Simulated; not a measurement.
**Quasiparticle gap of SrCl2 (fluorite (111) film, 1 layers)**

Aim: the quasiparticle gap of SrCl2 (fluorite (111) film, 1 layers), starting from LDA.

Main program and level: unnamed code; LDA, then G0W0 on it, plane waves, PAW.

**1. Starting point**

The cell holds 3 atoms: 2 Cl and 1 Sr. Its edges and angles: a = 4.933 Å, b = 4.933 Å, c = 31.200 Å, α = 90.0°, β = 90.0°, γ = 120.0°. It derives from SrCl2. Vacuum lies along c.

The start is a generated structure, not a measured one. The default PAW set here is soft_2. Its files were made with PBE. The Coulomb interaction is cut off across the vacuum.

**2. Relaxation**

Gaps follow bond lengths, so the structure is brought to rest first.

This step: DFT, LDA, plane waves, PAW.

input.yaml

```yaml
crystal:
  lattice:
    - [4.9332718803, 0.0, 0.0]
    - [-2.4666359402, 4.2723387721, 0.0]
    - [0.0, 0.0, 31.2]
  atoms:
    - { symbol: Cl, position: [0.6666666667, 0.3333333333, 0.467724362] }
    - { symbol: Sr, position: [0.0, 0.0, 0.5] }
    - { symbol: Cl, position: [0.3333333333, 0.6666666667, 0.532275638] }
  periodic: [true, true, false]
kpoints:
  mp_grid: { grid: [6, 6, 1] }
hamiltonian:
  xc: lda
scf:
  occupations: { method: fermi_dirac, width: 0.02 }
relax:
  f_tol: 0.02
  max_steps: 100
```

Launch:

```bash
> dft run input.yaml --threads 4 --pin off --max-ram 17510MiB --backend cpu --events-out ev --progress --plain --runs-dir out
```

Numbers of over 12 decimals in the logs are rounded to 6 here.

Log:

```text
Engine: dft, aarch64-unknown-linux-gnu
Pseudopotentials: kind: paw
Pseudopotential: Cl, paw, valence charge 7, recommended cutoff 420 eV (normal), Cl.paw
Pseudopotential: Sr, paw, valence charge 10, recommended cutoff 420 eV (normal), Sr.paw
Functional definition: SPW92
  exchange = slater_x
  correlation = pw_c
Crystal: 3 atoms, lattice volume = 657.590 Å³
Basis set: ecut = 420 eV, 12867 PW (Γ)
Bands: 16, of which v1, the nominal top of the filled ones, is band 12 counted from 1 (11 counted from 0)
Symmetry: 12 space group operations
Space group: P-3m1 (ITA 164), of the structure as read, at distance tolerance 8.7e-5 Å
k-points: 7 of 36
Non-local potential: Cl, projectors of the file, l = 0: 2, l = 1: 2, l = 2: 2
Non-local potential: Sr, projectors of the file, l = 0: 3, l = 1: 2, l = 2: 2
PAW form: soft (Blöchl's): semilocal exchange-correlation on the pseudo side does not see the compensation charge
PAW frozen core: Cl, regenerated for the run's functional, and the local potential with it (the file was generated under x = pbe(κ = 0.804, μ = 0.219515), c = pbe(β = 0.066725))
PAW frozen core: Sr, regenerated for the run's functional, and the local potential with it (the file was generated under x = pbe(κ = 0.804, μ = 0.219515), c = pbe(β = 0.066725))
PAW one-centre angular grid: Cl, 110 points (default); XC on 64 Gauss nodes
PAW one-centre angular grid: Sr, 110 points (default); XC on 64 Gauss nodes
Initial density: superposition of atomic densities (neutral atoms: chi_scale 0, normalization atom), corrected by the library's trained network
Initial wavefunctions: pseudopotential atomic-orbital guess
Functional: x = slater, c = lda
SCF iter   1: F=—  HF=-5539.172746 eV  |F-HF|=—  |Δ(HF+E_count)|=         —  Δρ=2.09e-3  dr2=3.04e-2  ethr=1.77e-3  ⟨swp⟩=21.3  Hψ=1372  notcnv=0
preconditioner: auto → Resta (q_TF=auto, 1.571 Å⁻¹)  ε∞=1.3  [insulator: Δε(μ)=4.668 eV  Ē_g=13.022 eV  σ=0.020 eV  W_gap=1.00  n_scr=44 (ndim 8)  ℏωp=6.8 eV  f_vac=0.820  D(μ)=0.00/eV (n_scr^D=0)  ε∞_Penn≈1.3  vacuum switching on, ρ_ref=1.2e-2 e/Å³]
SCF iter   2: F=—  HF=-5539.165648 eV  |F-HF|=—  |Δ(HF+E_count)|=   7.10e-3  Δρ=9.35e-4  dr2=2.69e-3  ethr=1.27e-4  ⟨swp⟩=4.9  Hψ=336  notcnv=0
SCF iter   3: F=—  HF=-5539.165304 eV  |F-HF|=—  |Δ(HF+E_count)|=   3.44e-4  Δρ=3.19e-4  dr2=4.40e-4  ethr=1.12e-5  ⟨swp⟩=3.1  Hψ=218  notcnv=0
iter 4 did not close the SCF: its close was put off for the readings that it lacked (scf_convergence_deferred on its scf_iter line)
SCF iter   4: F=-5539.165343 eV  HF=-5539.165343 eV  |F-HF|=6.19e-7  |Δ(HF+E_count)|=   3.86e-5  Δρ=3.18e-5  dr2=4.29e-6  ethr=1.83e-6  ⟨swp⟩=2.9  Hψ=194  notcnv=0
iter 5 did not close the SCF: its close was put off for the readings that it lacked (scf_convergence_deferred on its scf_iter line)
SCF iter   5: F=-5539.165344 eV  HF=-5539.165344 eV  |F-HF|=2.59e-7  |Δ(HF+E_count)|=   1.69e-6  Δρ=7.95e-6  dr2=1.86e-7  ethr=1.79e-8  ⟨swp⟩=3.4  Hψ=246  notcnv=0
SCF iter   6: F=-5539.165345 eV  HF=-5539.165345 eV  |F-HF|=1.19e-8  |Δ(HF+E_count)|=   3.00e-7  Δρ=1.78e-6  dr2=2.75e-8  ethr=7.74e-10  ⟨swp⟩=3.0  Hψ=475  notcnv=0
SCF 1 converged in 6 iterations: F = -5539.165345 eV  dr2 = 2.75e-8
  greatest PAW one-centre occupation: 0.986 electrons in one spin orbital (limit 2), on the Sr atom at site 1 (counted from 0), in its partial waves of l = 0
relax step   1: F+E_penalty+E_count = -5539.16534451 eV  Δ(F+E_penalty+E_count) = +0.000e0 eV  max|allowed force component| = 6.798e-2 eV/Å  Δτ_max = 0.0000 Å  (6 SCF iters, dr2 threshold 1.00e-5 eV, accepted)
[...]
relax step   2: F+E_penalty+E_count = -5539.16746664 eV  Δ(F+E_penalty+E_count) = -2.122e-3 eV  max|allowed force component| = 2.014e-2 eV/Å  Δτ_max = 0.0241 Å  (5 SCF iters, accepted)
[...]
relax step   3: F+E_penalty+E_count = -5539.16766903 eV  Δ(F+E_penalty+E_count) = -2.024e-4 eV  max|allowed force component| = 2.989e-4 eV/Å  Δτ_max = 0.0102 Å  (4 SCF iters, accepted)
SCF converged after 4 iterations
Free energy (F): -5539.167669 eV
Harris-Foulkes:  -5539.167669 eV  (|F-HF|=1.90e-9)
Internal energy: -5539.167669 eV  (E = F + TS)
E sigma→0 (E₀):  -5539.167669 eV
Fermi energy:    -4.781502 eV
--- Per-component energies (eV) ---
  E_band       = -386.967858
  E_kinetic    = 564.685089
  E_local      = -17888.689842  (includes V_loc(G=0)·N_el)
  E_nonlocal   = 266.096878
  E_hartree    = 8556.965306
  E_xc         = -382.181034
  E_vxc        = -403.135296  (∫ρ·V_xc dr)
  E_paw        = -3847.572342  (= ΣΔE_a)
  E_vpaw       = -39.852919  (= ΣTr[D̂ρ^β])
  E_aug_tail   = 0.000197  (compensation charges beyond the density's cutoff)
  E_ewald      = 7190.852960
  E_core_change = 0.675119  (= ΣΔE_core)
  E_smearing   = -0.000000  (= −TS)
  E_closure    = 0.000000  (closes the sum)
  Σ components = -5539.167669   (vs F -5539.167669, Δ=0.00e0)
--- Forces (eV/Å), atoms counted from 1 ---
  atom   1  Cl    -0.00000000     0.00000000    -0.00029887
  atom   2  Sr     0.00000000     0.00000000     0.00000000
  atom   3  Cl     0.00000000    -0.00000000     0.00029887
  max |Σ_I F_I| component: 1.16e-18 eV/Å
--- Relaxed structure (3 steps of the walk, 3 accepted, 0 SCFs on fresh bases) ---
  F+E_penalty+E_count = -5539.16766903 eV   max|allowed force component| = 2.989e-4 eV/Å
  cell:  # Å, volume = 657.5902 Å³
    - [4.933272, 2.886745966544188e-11, 0.0]
    - [-2.466636, 4.272339, 0.0]
    - [0.0, 0.0, 31.2]
  atoms:
    - { symbol: Cl, position: [0.666667, 0.333333, 0.468824] }
    - { symbol: Sr, position: [0, 0, 0.500000] }
    - { symbol: Cl, position: [0.333333, 0.666667, 0.531176] }
```

Run time: 3 s. Hardware: 4 threads of Arm Neoverse V1, shared host; peak memory 0.69 GiB; 11 s of CPU time.

The steps of the relaxation:

```
step  energy less that of the first step (eV)  largest force component (eV/Å)
   1                                   0.0000                          0.0680
   2                                  -0.0021                          0.0201
   3                                  -0.0023                          0.0003
```

The run keeps the 12 symmetry operations that it works with, so distortions that break them were not tested.

The atoms that moved most (Å):

```
atom     dx     dy      dz  length
 Cl3  0.000  0.000  -0.034   0.034
 Cl1  0.000  0.000   0.034   0.034
```

The relaxed structure:

```xyz
3
Lattice="4.9333 0.0000 0.0000 -2.4666 4.2723 0.0000 0.0000 0.0000 31.2000" Properties=species:S:1:pos:R:3
Cl    2.4666    1.4241   14.6273
Sr    0.0000    0.0000   15.6000
Cl    0.0000    2.8482   16.5727
```

**3. The LDA band structure**

Levels along a band path, at the cheap level, show where the edges lie and whether the meshes to come will hold them.

The cell differs from the one that the last finished run ended in (c 31.200 → 27.100 Å).

input.yaml

```yaml
crystal:
  lattice:
    - [4.9332718803, 0.0, 0.0]
    - [-2.4666359402, 4.2723387721, 0.0]
    - [0.0, 0.0, 27.1]
  atoms:
    - { symbol: Cl, position: [0.6666666667, 0.3333333333, 0.4641068307] }
    - { symbol: Sr, position: [0.0, 0.0, 0.5] }
    - { symbol: Cl, position: [0.3333333333, 0.6666666667, 0.5358931693] }
  periodic: [true, true, false]
kpoints:
  mp_grid: { grid: [6, 6, 1] }
  band_path:
    path:
      - [0, 0, 0]
      - [0.5, 0, 0]
      - [0.3333333333333, 0.3333333333333, 0]
      - [0, 0, 0]
    npoints: 10
hamiltonian:
  xc: lda
scf:
  occupations: { method: fermi_dirac, width: 0.02 }
  n_extra_bands: 5
output:
  eigenvalues: true
  forces: true
  stress: true
  write_density: true
  write_potential: true
  elf: true
  volumetric_format: npy
```

Log:

```text
[...]
Crystal: 3 atoms, lattice volume = 571.176 Å³
Basis set: ecut = 420 eV, 11149 PW (Γ)
Bands: 17, of which v1, the nominal top of the filled ones, is band 12 counted from 1 (11 counted from 0)
Symmetry: 12 space group operations
[...]
k-points: 7 of 36
[...]
SCF iter   1: F=—  HF=-5539.173933 eV  |F-HF|=—  |Δ(HF+E_count)|=         —  Δρ=2.22e-3  dr2=2.82e-2  ethr=1.77e-3  ⟨swp⟩=16.9  Hψ=1424  notcnv=0
[...]
SCF iter   6: F=-5539.167646 eV  HF=-5539.167646 eV  |F-HF|=4.50e-9  |Δ(HF+E_count)|=   1.40e-7  Δρ=1.69e-6  dr2=1.15e-8  ethr=4.17e-10  ⟨swp⟩=23.9  Hψ=1376  notcnv=0
SCF 1 converged in 6 iterations: F = -5539.167646 eV  dr2 = 1.15e-8
[...]
NSCF: frozen V_eff on 31 k-points
WARN: The output density's exchange-correlation potential varies sharply where the density is thin. Do not read a vacuum level from v_tot or v_xc, or from such a field of the output density. On a cell that repeats whose density bears no net charge and no dipole along the vacuum's axis use v_es (v_loc + v_h of the components); under efield.dipole_correction with no amplitude use v_es + v_field, which holds any externa [...]
SCF converged after 6 iterations
Free energy (F): -5539.167646 eV
[...]
Internal energy: -5539.167646 eV  (E = F + TS)
E sigma→0 (E₀):  -5539.167646 eV
Fermi energy:    -4.781404 eV
[...]
--- Forces (eV/Å), atoms counted from 1 ---
  atom   1  Cl    -0.00000000     0.00000000    -0.00033439
  atom   2  Sr    -0.00000000     0.00000000     0.00000000
  atom   3  Cl     0.00000000     0.00000000     0.00033439
  max |Σ_I F_I| component: 2.31e-18 eV/Å
--- 2D stress c σ (N/m, compression-positive) ---
       -2.746924       0.000000       0.000000
        0.000000      -2.746924       0.000000
        0.000000       0.000000       0.000000
  P = ½ c Tr σ = -2.7469 N/m
--- Band table (eV; the first three rows and the last of 7) ---
  k-point 0: bands = [... 8 lower, -8.1079, -7.4512, -7.4009, -7.4009, -2.4296, -0.9473 (-0.9473°), -0.9473 (-0.9473°), -0.7983, ... 1 higher]
  k-point 1: bands = [... 8 lower, -8.2434, -7.4696, -7.4636, -7.3605, -2.0741, -0.9275 (-0.9274°), -0.7887 (-0.7886°), -0.7251, ... 1 higher]
  k-point 2: bands = [... 8 lower, -8.3330, -7.6319, -7.4177, -7.2211, -1.4770, -1.0738 (-1.0738°), -0.4733 (-0.4732°), -0.4251, ... 1 higher]
  k-point 6: bands = [... 8 lower, -8.4487, -7.4010, -7.2839, -7.2839, -1.3144, -0.7137, -0.7137, 0.1459, ... 1 higher]
  ° read free of the cell's end (the report's vacuum.weakly_bound_levels)
```

Wall time 3.8 s (4 threads); peak memory 0.68 GiB; 14 s of CPU time.

The column dr2 measures how far the density is from self-consistency, as an energy; F and HF (Harris–Foulkes) agree once it is small.

Numbers from this step:

```yaml
filled_bands: 12
gap: 4.744 eV
valence_top_at: M
conduction_bottom_at: Γ
least_direct_gap: 4.971 eV
cell_height: 27.1 Å
thickness_between_outer_atoms: 1.945 Å
ionisation_potential_top_face: 7.173 eV
electron_affinity_top_face: 2.430 eV
```

The gap is indirect, with the least direct gap 0.23 eV higher.

The electronic bands at the labelled points (eV, zero at the top of the highest nominally filled band):

```
  point  band 9  band 10  band 11  band 12  band 13  band 14  band 15  band 16
      Γ   -0.93    -0.28    -0.23    -0.23     4.74     6.23     6.23     6.37
halfway   -1.17    -0.37    -0.28    -0.11     5.41     6.20     6.54     6.56
      M   -1.09    -0.57    -0.19     0.00     5.91     5.98     6.84     7.28
halfway   -1.18    -0.41    -0.13    -0.04     5.89     6.18     6.63     7.27
      K   -1.28    -0.23    -0.11    -0.11     5.86     6.46     6.46     7.32
halfway   -1.22    -0.36    -0.29    -0.07     5.55     6.29     6.46     6.67
      Γ   -0.93    -0.28    -0.23    -0.23     4.74     6.23     6.23     6.37
```

Valence density in the ca plane at fractional y = 0.000, with atoms of Sr within 0.2 Å of it. It is the smooth field of the valence electrons, not physical close to the nuclei.

Values in e/Å³, 7 rows by 16 columns, each cell a mean:
```
0.0 0.0 0.0 0.0 0.0 0.0 0.0 0.3 2.1 1.0 0.0 0.0 0.0 0.0 0.0 0.0
0.0 0.0 0.0 0.0 0.0 0.0 0.0 0.1 0.3 0.1 0.0 0.0 0.0 0.0 0.0 0.0
0.0 0.0 0.0 0.0 0.0 0.0 0.0 0.1 0.1 0.1 0.0 0.0 0.0 0.0 0.0 0.0
0.0 0.0 0.0 0.0 0.0 0.0 0.0 0.1 0.1 0.1 0.0 0.0 0.0 0.0 0.0 0.0
0.0 0.0 0.0 0.0 0.0 0.0 0.0 0.1 0.1 0.1 0.0 0.0 0.0 0.0 0.0 0.0
0.0 0.0 0.0 0.0 0.0 0.0 0.0 0.1 0.7 0.3 0.0 0.0 0.0 0.0 0.0 0.0
0.0 0.0 0.0 0.0 0.0 0.0 0.0 0.4 2.2 1.2 0.0 0.0 0.0 0.0 0.0 0.0
```
Columns run along c (16.0 Å, from fractional 0.19 to 0.78 of the cell), rows up along a (4.9 Å). Atoms in or near the plane, at fractional coordinates: Sr at (0.50, 0.00).

ELF in the ca plane at fractional y = 0.000, with atoms of Sr within 0.2 Å of it. It is the smooth field of the valence electrons, not physical close to the nuclei.

Ten even steps from '0' (0.00) to '9' (0.85), each cell a mean:
```
00000000000000000000499559930000000000000000
00000000000000000000169999610000000000000000
00000000000000000000014663100000000000000000
00000000000000000112100000012110000000000000
00000000000000001234431001344321000000000000
00000000000000001245542002455421000000000000
00000000000000001245652012565421000000000000
00000000000000001245541002455321000000000000
00000000000000000123310000233210000000000000
00000000000000000010001221001100000000000000
00000000000000000000038997300000000000000000
00000000000000000000389889820000000000000000
00000000000000000000598139940000000000000000
```
Columns run along c (16.0 Å, from fractional 0.19 to 0.78 of the cell), rows up along a (4.9 Å). Atoms in or near the plane, at fractional coordinates: Sr at (0.50, 0.00).

**4. G0W0 on the 3×3×1 mesh**

Now the one-shot GW correction: screening in the RPA, then the self-energy of the levels asked for.

This step: G0W0 on LDA, plane waves, PAW.

input.yaml, the sections that differ from step 3:

```yaml
kpoints:
  mp_grid: { grid: [3, 3, 1] }
scf:
  occupations: { method: fixed }
  convergence: { dr2_threshold: 1.0e-10 }
gw:
  n_empty_bands: 679
  ecut_chi: 65.0
  qp_bands: [v2, c2]
  qp_kpoints: band_edges
  screening: { model: contour_deformation }
# crystal, hamiltonian: as in step 3
# output: removed
```

Log:

```text
[...]
Crystal: 3 atoms, lattice volume = 571.176 Å³
Basis set: ecut = 420 eV, 11149 PW (Γ)
Bands: 16, of which v1, the nominal top of the filled ones, is band 12 counted from 1 (11 counted from 0)
Symmetry: 12 space group operations
[...]
k-points: 3 of 9
[...]
SCF iter   1: F=—  HF=-5539.175707 eV  |F-HF|=—  |Δ(HF+E_count)|=         —  Δρ=2.26e-3  dr2=3.16e-2  ethr=1.77e-3  ⟨swp⟩=8.0  Hψ=343  notcnv=0  defer=6
[...]
SCF iter   9: F=-5539.166584 eV  HF=-5539.166584 eV  |F-HF|=8.19e-12  |Δ(HF+E_count)|=  8.73e-11  Δρ=1.33e-8  dr2=7.29e-13  ethr=1.00e-12  ⟨swp⟩=23.7  Hψ=447  notcnv=0
SCF 1 converged in 9 iterations: F = -5539.166584 eV  dr2 = 7.29e-13
[...]
G₀W₀ screening: q 1/3
[... further progress lines ...]
[...]
SCF converged after 9 iterations
Free energy (F): -5539.166584 eV
[...]
Internal energy: -5539.166584 eV  (E = F + TS)
E sigma→0 (E₀):  -5539.166584 eV
Fermi energy:    -7.219505 eV
[...]
--- Band table (eV) ---
  k-point 0: bands = [... 8 lower, -8.1065, -7.4498, -7.3990, -7.3990, -2.4284, -0.9462, -0.9462, -0.7972]
  k-point 1: bands = [... 8 lower, -8.3314, -7.6301, -7.4161, -7.2195, -1.4759, -1.0726 (-1.0726°), -0.4721, -0.4240]
  k-point 2: bands = [... 8 lower, -8.4470, -7.3991, -7.2823, -7.2823, -1.3134, -0.7125, -0.7125, 0.1471]
  ° read free of the cell's end (the report's vacuum.weakly_bound_levels)
--- G₀W₀: contour deformation, 5 samples at zero and on the imaginary axis and 1 off it, 9 q-points, 679 empty bands' worth ---
  eigenvalues of the whole cell's RPA ε∞ on this k-mesh (on a slab, of 1 + 4πα/V) = 1.0984, 1.3043, 1.3043; static W/v taken at q = 0 is 0.831100
  gw.qp_kpoints: band_edges: 3 of 3 stored k-points solved, in 1 pass; an edge of the gap read off the rows below is read off those points alone
    ik  band        ε_KS         Σx   Σc(E_QP)       V_xc       Z   E_QP_lin       E_QP  E_QP is
     0    11     -7.3990   -20.7563     2.3410   -16.5892  0.8060    -9.2721    -9.2251  root
     0    12     -7.3990   -20.7563     2.3410   -16.5892  0.8060    -9.2721    -9.2251  root
     0    13     -2.4284    -3.2150    -2.3519    -7.0258  0.8841    -0.9498    -0.9695  root
     0    14     -0.9462    -5.5177    -3.3004   -11.0228  0.8514     1.3224     1.2585  root
     1    11     -7.4161   -20.1153     2.3649   -15.8852  0.8038    -9.3340    -9.2813  root
     1    12     -7.2195   -20.3772     2.3638   -16.1654  0.8045    -9.1177    -9.0675  root
     1    13     -1.4759    -3.8804    -2.5540    -8.1377  0.8719     0.2608     0.2273  root
     1    14     -1.0726    -5.3372    -2.9935   -10.3661  0.8565     1.0134     0.9628  root
     2    11     -7.2823   -20.3950     2.3662   -16.1863  0.8034    -9.1755    -9.1249  root
     2    12     -7.2823   -20.3950     2.3662   -16.1863  0.8034    -9.1755    -9.1249  root
     2    13     -1.3134    -4.0251    -2.8071    -8.7318  0.8660     0.6318     0.5861  root
     2    14     -0.7125    -5.3995    -3.1182   -10.5733  0.8525     1.3981     1.3431  root
```

Run time: 1.9 min. Hardware: 4 threads; peak memory 4.3 GiB; 7.1 min of CPU time.

This step gave:

- bands summed: 691
- plane waves in the screening matrix: 689
- q-points in the mesh: 9
- G0W0 gap on the mesh: 8.098 eV
- k of the valence top: 0, 0.3333, 0
- k of the conduction bottom: 0, 0, 0
- starting gap on the mesh: 4.791 eV
- Z at the valence top: 0.8045
- Z at the conduction bottom: 0.8841
- least direct G0W0 gap on the computed points: 8.256 eV

The gap on the mesh goes from 4.79 eV to 8.10 eV, a correction of +3.31 eV. Between the two edge states, bare exchange in place of the xc potential would open the gap by 8.02 eV, and correlation takes back 4.72 eV. The start differs from the 4.74 eV found before because this mesh misses an edge.

Limits: finite bands, cutoff and mesh; coarse mesh for a sheet; no spin-orbit coupling. v1 is the top filled band, c1 the lowest empty one. The levels before and after the correction (eV, zero at the valence-band top of each column):

```
           conduction bottom  valence top
Kohn-Sham               4.79         0.00
     G0W0               8.10         0.00
```

```
                    level  occupation  energy (eV)
Kohn-Sham         Γ v2-v1           2       -0.180
Kohn-Sham            Γ c1           0        4.791
Kohn-Sham            Γ c2           0        6.273
Kohn-Sham  (0 0.333 0) v2           2       -0.197
Kohn-Sham  (0 0.333 0) v1           2        0.000
Kohn-Sham  (0 0.333 0) c1           0        5.744
Kohn-Sham  (0 0.333 0) c2           0        6.147
     G0W0         Γ v2-v1           2       -0.158
     G0W0            Γ c1           0        8.098
     G0W0            Γ c2           0       10.326
     G0W0  (0 0.333 0) v2           2       -0.214
     G0W0  (0 0.333 0) v1           2        0.000
     G0W0  (0 0.333 0) c1           0        9.295
     G0W0  (0 0.333 0) c2           0       10.030
```

(Part 1 of 2 ends here.)

[Paths, hosts, dates, memory and timing lines, banners, echoed tables and standing remarks are left out of the program output.]

[Logs are printed without paths, hosts, clocks, repeated set-up lines and the standing remarks that a program may print on its own settings, such as how far it seeks lower states.]

[Runs of the session that timed out or met a known fault of the program may be left out.]

[Cells called generated may have been cut or substituted from an entry of the Crystallography Open Database or the Materials Project.]

[Hosts, paths, dates, database ids (printed as entryN), source tags and the programs' standing remarks are cut or masked in the printed files.]
